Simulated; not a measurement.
# The hBN bilayer (AB) between two gates, part 2 of 2

Aim: screening and gap of the neutral hBN bilayer (AB) between oppositely charged gates.

Plane-wave DFT, PBE-D3(BJ), built-in PAW (the session's first sound run).

So far, gap on the k-mesh (eV): step 2 (relaxation) 4.49; step 4 (gated layer, displacement field 0.905 V/nm) 4.42; step 5 (gated layer, displacement field 1.81 V/nm) 4.31; step 6 (gated layer, displacement field 2.71 V/nm) 4.19; step 7 (gated layer, displacement field 3.62 V/nm) 4.08.

## (8) Gated layer, displacement field -1.81 V/nm

The input, input.yaml:

```yaml
crystal:
  lattice:
    - [2.507647878, 0.0, 0.0]
    - [-1.253823939, 2.1716867661, 0.0]
    - [0.0, 0.0, 36.5412825128]
  atoms:
    - { symbol: "N", position: [0.6666666667, 0.3333333333, 0.4542807165] }
    - { symbol: B, position: [0.3333333333, 0.6666666667, 0.4543049636] }
    - { symbol: "N", position: [0.0, 0.0, 0.5457192835] }
    - { symbol: B, position: [0.6666666667, 0.3333333333, 0.5456759975] }
  periodic: [true, true, false]
  symmetry: { detect: true }
kpoints:
  mp_grid: { grid: [36, 36, 1] }
  band_path:
    path: [[0, 0, 0], [0.5, 0, 0], [0.33333333, 0.33333333, 0], [0, 0, 0]]
    npoints: 16
hamiltonian:
  xc: pbe
  dispersion: d3bj
scf:
  occupations: { method: fermi_dirac, width: 0.02585 }
  convergence: { dr2_threshold: 1.0e-10 }
output:
  forces: true
  eigenvalues: true
  dos: { projected: true, e_range: [-3, 3], de: 0.01 }
  write_potential: true
  write_density: true
  volumetric_format: npy
  elf: true
external_charges:
  - { charge: 0, barrier: 10, axis: 3, height: 23.441, sigma: 0.25 }
  - { charge: 0.005446, axis: 3, height: 24.941, sigma: 0.5 }
  - { charge: 0, barrier: 10, axis: 3, height: 13.1, sigma: 0.25 }
  - { charge: -0.005446, axis: 3, height: 11.6, sigma: 0.5 }
```

Started as:

```console
$ dft run input.yaml --threads 2 --pin off --max-ram 4096MiB --backend cpu --events-out ev --progress --plain --runs-dir out
```

The job ended after 32 s (2 threads of Intel Xeon at 2.70GHz, shared host; peak memory 0.62 GiB).

The density of states has structure finer than the step of the table below, so its rows give means over 0.1 eV, whole bins alone (the curve runs from -3 to 3 eV). Peaks (eV: height): 2.28: 1.07, 2.37: 2.01, 2.40: 3.03, 2.82: 2.91.

The density of states by energy, zero at the Fermi level of the run, which the smearing sets inside the gap; means over each step:

```
energy (eV)  density of states (states/eV a cell)
       -2.9                                  1.09
       -2.8                                 0.967
       -2.7                                 0.853
       -2.6                                 0.778
       -2.5                                 0.708
       -2.4                                 0.632
       -2.3                                 0.486
       -2.2                                0.0182
       -2.1                                     0
       -2.0                                     0
       -1.9                                     0
       -1.8                                     0
       -1.7                                     0
       -1.6                                     0
       -1.5                                     0
       -1.4                                     0
       -1.3                                     0
       -1.2                                     0
       -1.1                                     0
       -1.0                                     0
       -0.9                                     0
       -0.8                                     0
       -0.7                                     0
       -0.6                                     0
       -0.5                                     0
       -0.4                                     0
       -0.3                                     0
       -0.2                                     0
       -0.1                                     0
        0.0                                     0
        0.1                                     0
        0.2                                     0
        0.3                                     0
        0.4                                     0
        0.5                                     0
        0.6                                     0
        0.7                                     0
        0.8                                     0
        0.9                                     0
        1.0                                     0
        1.1                                     0
        1.2                                     0
        1.3                                     0
        1.4                                     0
        1.5                                     0
        1.6                                     0
        1.7                                     0
        1.8                                     0
        1.9                                     0
        2.0                                     0
        2.1                                     0
        2.2                                     0
        2.3                                 0.709
        2.4                                  1.89
        2.5                                  1.38
        2.6                                  1.16
        2.7                                  1.18
        2.8                                  1.85
        2.9                                  1.64
```

The gap, the smaller of path and mesh, is 4.503 eV.

## (9) The series together

This step: plane-wave DFT, PBE-D3(BJ), built-in PAW; response to a displacement field between two gates.

The potential behind each gate is read from every run and counted from the uncharged case.

Numbers from this step:

| Property | Result |
| --- | --- |
| electrostatic distance between the gates | 9.213 Å |
| geometric distance between the gates | 13.34 Å |

Electron's potential behind the upper gate less behind the lower, less the value without field. Table of step of the electron's potential energy between the gates by displacement field D/eps0:

```
displacement field D/eps0 (V/nm)  step of the electron's potential energy between the gates (eV)
                           -1.81                                                           -1.67
                            0.00                                                               0
                            0.90                                                           0.834
                            1.81                                                            1.67
                            2.71                                                            2.50
                            3.62                                                            3.33
```

The smaller of the gaps on the path and on the k-mesh, counted as 0 under 0.03 eV. The gap by displacement field D/eps0:

```
displacement field D/eps0 (V/nm)  gap (eV)
                           -1.81      4.50
                            0.00      4.49
                            0.90      4.42
                            1.81      4.31
                            2.71      4.19
                            3.62      4.08
```

By hand: 3.62 V/nm over the 13.34 Å between the sheets would give 4.83 V in vacuum; the run has 3.33 V, as over 9.21 Å.

## (10) A changed input

This step: plane-wave DFT, PBE-D3(BJ), built-in PAW, but for the change named below.

A run with a changed input: it repeats the earlier run at 0.905 V/nm with hamiltonian.xc from pbe to rpbe, crystal.symmetry from detect: true to detect: false and scf.eigensolver.kind to davidson.

Changes to input.yaml since step 8:

```diff
@@ -11,3 +11,3 @@
   periodic: [true, true, false]
-  symmetry: { detect: true }
+  symmetry: { detect: false }
 kpoints:
@@ -18,3 +18,3 @@
 hamiltonian:
-  xc: pbe
+  xc: rpbe
   dispersion: d3bj
@@ -23,2 +23,3 @@
   convergence: { dr2_threshold: 1.0e-10 }
+  eigensolver: { kind: davidson }
 output:
@@ -26,3 +27,2 @@
   eigenvalues: true
-  dos: { projected: true, e_range: [-3, 3], de: 0.01 }
   write_potential: true
@@ -30,7 +30,6 @@
   volumetric_format: npy
-  elf: true
 external_charges:
   - { charge: 0, barrier: 10, axis: 3, height: 23.441, sigma: 0.25 }
-  - { charge: 0.005446, axis: 3, height: 24.941, sigma: 0.5 }
+  - { charge: -0.002723, axis: 3, height: 24.941, sigma: 0.5 }
   - { charge: 0, barrier: 10, axis: 3, height: 13.1, sigma: 0.25 }
-  - { charge: -0.005446, axis: 3, height: 11.6, sigma: 0.5 }
+  - { charge: 0.002723, axis: 3, height: 11.6, sigma: 0.5 }
```

It took 2.5 min on 2 threads; peak memory 0.96 GiB; 4.9 min of CPU time.

Numbers from this step:

- gap on the k-mesh: 4.497 eV
- gap along the path: 4.497 eV
- smallest direct gap along the path: 4.497 eV
- gap, the smaller of path and mesh: 4.497 eV
- potential beyond the upper barrier and gate, less the barrier, from the Fermi level: 3.851 eV

The electronic bands at the labelled points (eV, zero at the Fermi level of the run, which the smearing sets inside the gap):

```
  point  band 5  band 6  band 7  band 8  band 9  band 10  band 11  band 12
      Γ   -3.77   -3.77   -3.55   -3.55    2.85     3.74     6.04     9.19
halfway   -6.42   -5.52   -5.38   -5.16    4.73     5.32     6.14     7.52
      M   -6.56   -6.34   -3.44   -3.07    2.27     2.84     7.33     7.55
halfway   -7.92   -7.69   -3.06   -2.72    2.36     2.80     9.17     9.45
      K   -9.63   -9.41   -2.47   -2.24    2.26     2.54    10.01    10.13
halfway   -6.35   -6.13   -5.92   -5.05    5.31     5.61     5.79     7.23
      Γ   -3.77   -3.77   -3.55   -3.55    2.85     3.74     6.04     9.19
```

Force by atom:

```
atom  x (eV/Å)  y (eV/Å)  z (eV/Å)    size
  N1    0.0000    0.0000   -0.0050  0.0050
  B2    0.0000    0.0000    0.0509  0.0509
  N3    0.0000    0.0000   -0.0404  0.0404
  B4    0.0000    0.0000   -0.0053  0.0053
```

```
                                                                                quantity  this run  earlier run  difference
                                                                 gap along the path (eV)     4.497        4.418       0.079
                                                 smallest direct gap along the path (eV)     4.497        4.424       0.072
                                                                  gap on the k-mesh (eV)     4.497        4.418       0.079
potential beyond the upper barrier and gate, less the barrier, from the Fermi level (eV)     3.851        4.006       -0.15
```

What moves beyond 0.01 in its unit (for the dipole 0.5 % and 5e-5 e·Å): potential beyond the upper barrier and gate, less the barrier, from the Fermi level (-0.155 eV), gap along the path (+0.079 eV), gap on the k-mesh (+0.079 eV) and smallest direct gap along the path (+0.0724 eV).

## (11) A changed input

This step: plane-wave DFT, PBE-D3(BJ), built-in PAW.

An input spoilt on purpose, to show how the run answers: it repeats the earlier run at 0.905 V/nm with crystal.lattice to [[1.75535351, 0.0, -0.0], [-0.87767676, 1.52018074, 0.0], [0.0, 0.0, 25.57889776]], and scf.max_iter set to 50.

The cell differs from the one that the last finished run ended in (a 2.508 → 1.755 Å, b 2.508 → 1.755 Å, c 36.541 → 25.579 Å).

Changes to input.yaml since step 10:

```diff
@@ -2,5 +2,5 @@
   lattice:
-    - [2.507647878, 0.0, 0.0]
-    - [-1.253823939, 2.1716867661, 0.0]
-    - [0.0, 0.0, 36.5412825128]
+    - [1.75535351, 0.0, 0.0]
+    - [-0.87767676, 1.52018074, 0.0]
+    - [0.0, 0.0, 25.57889776]
   atoms:
@@ -11,3 +11,3 @@
   periodic: [true, true, false]
-  symmetry: { detect: false }
+  symmetry: { detect: true }
 kpoints:
@@ -18,3 +18,3 @@
 hamiltonian:
-  xc: rpbe
+  xc: pbe
   dispersion: d3bj
@@ -23,3 +23,3 @@
   convergence: { dr2_threshold: 1.0e-10 }
-  eigensolver: { kind: davidson }
+  max_iter: 50
 output:
```

Run time: 0.07 s. Hardware: 2 threads; peak memory 0.078 GiB.

The program refused the input before any cycle.

The program's message: “Error: external_charges (a charge that the atoms' files do not serve) (external_charges[3], a sheet, lies 0.02 Å from atom 0 (N), within 1.03 Å plus six of its widths, and a PAW file's own terms there …”

The fault put into the input: a lattice far too small.

## (12) Results

```json
{
  "gap with uncharged gates": "4.49 eV",
  "electrostatic distance between the gates": "9.21 Å",
  "geometric distance between the gates": "13.3 Å",
  "gap at 3.62 V/nm": "4.08 eV"
}
```

In words: The gap goes from 4.49 to 4.08 eV at 3.6 V/nm. The layers screen the field: the voltage is that of a vacuum gap 4.1 Å narrower than the real distance. The gates are charged sheets behind model barriers, not atoms. Gaps are the smaller of those on the path and on the mesh; band edges between these points would make them smaller still.

[Logs are printed without paths, hosts, clocks, repeated set-up lines and the standing remarks that a program may print on its own settings, such as how far it seeks lower states.]

[Hosts, paths, dates, database ids (printed as entryN), source tags and the programs' standing remarks are cut or masked in the printed files.]

[Maps of the electrostatic potential energy from the program leave out the sawtooth potential of an applied field or a dipole correction, so their vacuum need not be flat; planar profiles and work functions include it.]
